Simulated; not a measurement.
# Splitting and covalency of the e_g levels at R in cubic NaAuCl₃ from Slater–Koster hoppings

I want to know how far the σ-bonding and σ-antibonding e_g levels of cubic NaAuCl₃ split at the zone corner R, how much gold d character the upper one carries, and how the hopping behind both changes with bond length. Formal Au²⁺ is d⁹, so the antibonding σ* bands hold one hole per cell. Its sharing between gold and chlorine, and its response to a stretched bond, matter for any distortion the crystal might choose.

The cell is a model: an ideal cubic perovskite, relaxed without spin polarisation, and not necessarily a known phase. The related caesium gold chloride avoids Au²⁺ by forming Au⁺ and Au³⁺ with displaced chlorines.

| quantity | symbol | value | unit | origin |
| --- | --- | --- | --- | --- |
| metal-anion distance | $d$ | 2.472 | Å | from the cell |
| on-site level of the e_g orbitals, from the Fermi level | $\varepsilon_d$ | −3.762 | eV | computed [1] |
| on-site level of the anion p orbital along the bond | $\varepsilon_{p\sigma}$ | −4.599 | eV | computed [1] |
| size of the hopping z² to p_z along z | $∣V_{pd\sigma}∣$ | 1.468 | eV | computed [1] |
| size of the hopping t₂g to p across the bond | $∣V_{pd\pi}∣$ | 0.6333 | eV | computed [1] |
| size of the hopping between bond-directed p orbitals of neighbouring anions | $t_{pp}$ | 0.5154 | eV | computed [1] |
| metal-anion distance in a cell of changed volume | $d'$ | 2.496 | Å | from the cell |

[1] Computed: unnamed code, constrained RPA on LDA, plane waves, PAW.

The levels and hoppings were projected from LDA bands, and energies count from the Fermi level. They belong to one choice of orbitals and energy window.

## Reducing the problem to two levels

I keep only nearest-neighbour d–p hopping and the hopping between bond-directed p orbitals on neighbouring anions. The d_z² orbital couples to p along z with $V_{pd\sigma}$ and to the bond-directed p orbitals along x and y with $-V_{pd\sigma}/2$. The two anions on an axis have p lobes of opposite relative sign, so each Bloch sum brings a factor of size $2\sin(ka/2)$.

At Γ the sines vanish and d decouples from p. At R each sine is one, and the squared coupling is

$$4V_{pd\sigma}^2\left(1+\tfrac14+\tfrac14\right)=6V_{pd\sigma}^2 .$$

The three bond-directed p states at R are coupled pairwise by $-4t_{pp}$. Their symmetric combination drops by $8t_{pp}$ and the e_g pair rises by $4t_{pp}$. Only the pair can mix with d_z², whose coefficients $(-\tfrac12,-\tfrac12,1)$ sum to zero. What remains is a 2×2 problem:

$$E_\pm=\frac{\varepsilon_d+\varepsilon_p'}{2}\pm\rho,\qquad \rho=\sqrt{\delta^2+6V_{pd\sigma}^2},\qquad \delta=\frac{\varepsilon_d-\varepsilon_p'}{2}.$$

## The levels at R

The p combination comes first:

$$\varepsilon_p'=\varepsilon_{p\sigma}+4t_{pp}=-4.599+4\times0.5154=-2.537\ \text{eV}.$$

On site, d lies above p. At R the p dispersion has reversed that order:

$$\delta=\frac{-3.762-(-2.537)}{2}=-0.6125\ \text{eV}.$$

Half the splitting is

$$\rho=\sqrt{(-0.6125)^2+6\times1.468^2}=3.648\ \text{eV},$$

which is almost all hopping. A one per cent change in $V_{pd\sigma}$ therefore moves the splitting by nearly one per cent. The levels follow:

$$E_+=\frac{-3.762-2.537}{2}+3.648=0.4985\ \text{eV},$$

$$E_-=\frac{-3.762-2.537}{2}-3.648=-6.797\ \text{eV},$$

$$E_+-E_-=2\times3.648=7.296\ \text{eV}.$$

The d weight of the upper state is

$$w_d=\tfrac12\left(1+\frac{\delta}{\rho}\right)=\tfrac12\left(1-\frac{0.6125}{3.648}\right)=0.416 .$$

Equal levels would give one half, so this is a strongly covalent state with somewhat more p than d.

In the model the e_g level at Γ is $\varepsilon_d$, so the σ* band rises from Γ to R by

$$W_{\sigma^*}=0.4985-(-3.762)=4.261\ \text{eV}.$$

For the t₂g orbitals, which bond sideways, the hopping is weaker by the ratio

$$\left|\frac{V_{pd\sigma}}{V_{pd\pi}}\right|=\frac{1.468}{0.6333}=2.32 .$$

## Stretching the bond

In Harrison's scheme the muffin-tin-orbital tails make d–d hopping fall as $d^{-5}$, while p–p hopping follows the free-electron scaling $d^{-2}$. The geometric mean gives $V_{pd}\propto d^{-7/2}$. For the slightly larger cell,

$$|V'_{pd\sigma}|=1.468\left(\frac{2.472}{2.496}\right)^{7/2}=1.419\ \text{eV},$$

$$\delta V=1.419-1.468=-0.0490\ \text{eV}.$$

| step | symbol | value | unit |
| --- | --- | --- | --- |
| level of the e_g combination of p orbitals at R | $\varepsilon_p'$ | −2.537 | eV |
| half the difference of the levels | $\delta$ | −0.6125 | eV |
| half the splitting | $\rho$ | 3.648 | eV |
| antibonding level | $E_+$ | 0.4985 | eV |
| bonding level | $E_-$ | −6.797 | eV |
| splitting | $E_+ - E_-$ | 7.296 | eV |
| d weight of the antibonding state | $w_d$ | 0.416 | – |
| width of the σ* band from Γ, where it sits at ε_d, to R | $W_{\sigma^*}$ | 4.261 | eV |
| ratio of σ to π hopping | $∣V_{pd\sigma}/V_{pd\pi}∣$ | 2.32 | – |
| hopping at the new distance | $∣V'_{pd\sigma}∣$ | 1.419 | eV |
| change of the hopping | $\delta V$ | −0.0490 | eV |

| quantity | by hand | reference | unit | hand value less reference |
| --- | --- | --- | --- | --- |
| antibonding e_g level at R, against the Kohn-Sham level solved directly | 0.4985 | 1.138 (a) | eV | −0.639 |
| bonding e_g level at R | −6.797 | −6.950 (a) | eV | +0.15 |
| splitting | 7.296 | 8.088 (a) | eV | −0.79 (−9.8 %) |
| antibonding level at R less the e_g level at Γ | 4.261 | 4.827 (a) | eV | −0.566 (−11.7 %) |
| hopping at the changed volume, against a new projection there | 1.419 | 1.407 (a) | eV | +0.012 (+0.9 %) |
| change of the hopping | −0.0490 | −0.0605 (a) | eV | +0.0115 (+19.0 %) |

(a) Full calculation, as in [1].

## Where the misses come from

The references are Kohn–Sham levels of the same LDA calculation (plane waves, PAW) and a new projection at the changed volume. Since my parameters come from those bands, the level comparison tests the truncation to near neighbours, not LDA.

The splitting is 9.8 % too small. The bonding level looks much better than the antibonding one, but that is a cancellation. The two level misses add to −0.49 eV, so the mean of my levels is about 0.24 eV too low, while $\rho$ is about 0.40 eV too small. The errors add in $E_+$ and oppose each other in $E_-$.

Symmetry allows only one e_g pair from d and one from p at R. The full set of projected hoppings reproduces the bands almost exactly, so the mean can be wrong only through the diagonal terms: direct d–d hopping and the p–p hoppings I left out. The d–d part looks small. The misses in $E_+$ and in $W_{\sigma^*}$ differ by 0.073 eV, which is how far the Kohn–Sham e_g level at Γ lies above $\varepsilon_d$. First-neighbour d–d hopping shifts the level at R by the same amount with the opposite sign. Most of the correction must then raise the p level, by roughly half an eV.

That shift strengthens the order p above d and lowers $w_d$ by about 0.04. It widens the splitting by only about 0.1 eV, because $\delta$ enters squared beside a much larger term. The rest requires an effective d–p coupling about a tenth larger. The full calculation shows that hopping to anions one lattice vector to the side supplies it. Each near anion has four such partners, all with phase −1 at R. Their hoppings average only a few hundredths of an eV, but their sign is opposite to that of the near hopping, so at R they strengthen the coupling by about a tenth.

The stretched hopping agrees to 0.9 %, but the bond grew by only about one per cent, so most of that value was already in the input. The change itself is the test, and its size is 19.0 % too small. Rounding of the two distances can alter the stretch, and with it the estimated change, by at most about 4 %. The projected hopping falls with a local power somewhat above 4 instead of 7/2. The full calculation points to the p–p part of Harrison's argument: between the same two cells, the hopping between neighbouring chlorine p orbitals falls much faster than the assumed $d^{-2}$, with a power between 3 and 4.

## What this says about NaAuCl₃

In this non-magnetic cubic cell, the σ and σ* levels at R lie 7.296 eV apart in the model and 8.088 eV apart in the full calculation. In the model the σ* state there is shared almost evenly, with chlorine holding the larger part. The reason is the p–p dispersion, since the on-site levels alone would favour gold. "Au²⁺ with a d hole" is thus a poor description of the empty state at R. When the whole cell expands, the hopping that shares the hole weakens faster than Harrison's rule predicts. If the same holds when single chlorines move along the bond, the rule would also understate how strongly such displacements change the hopping.

Measured cost of this study's runs, whether or not they are used above (LDA, NaAuCl3, 5 atoms, cutoff 420 eV), all on 4 threads of Arm Neoverse V2, shared host:

| run | k-mesh | screening k-mesh | runs | wall time |
| --- | --- | --- | --- | --- |
| cell relaxation | 4×4×4 | – | 1 | 4 s |
| SCF and constrained RPA | 6×6×6 | 4×4×4 | 2 | 6.6 to 7.3 min each |
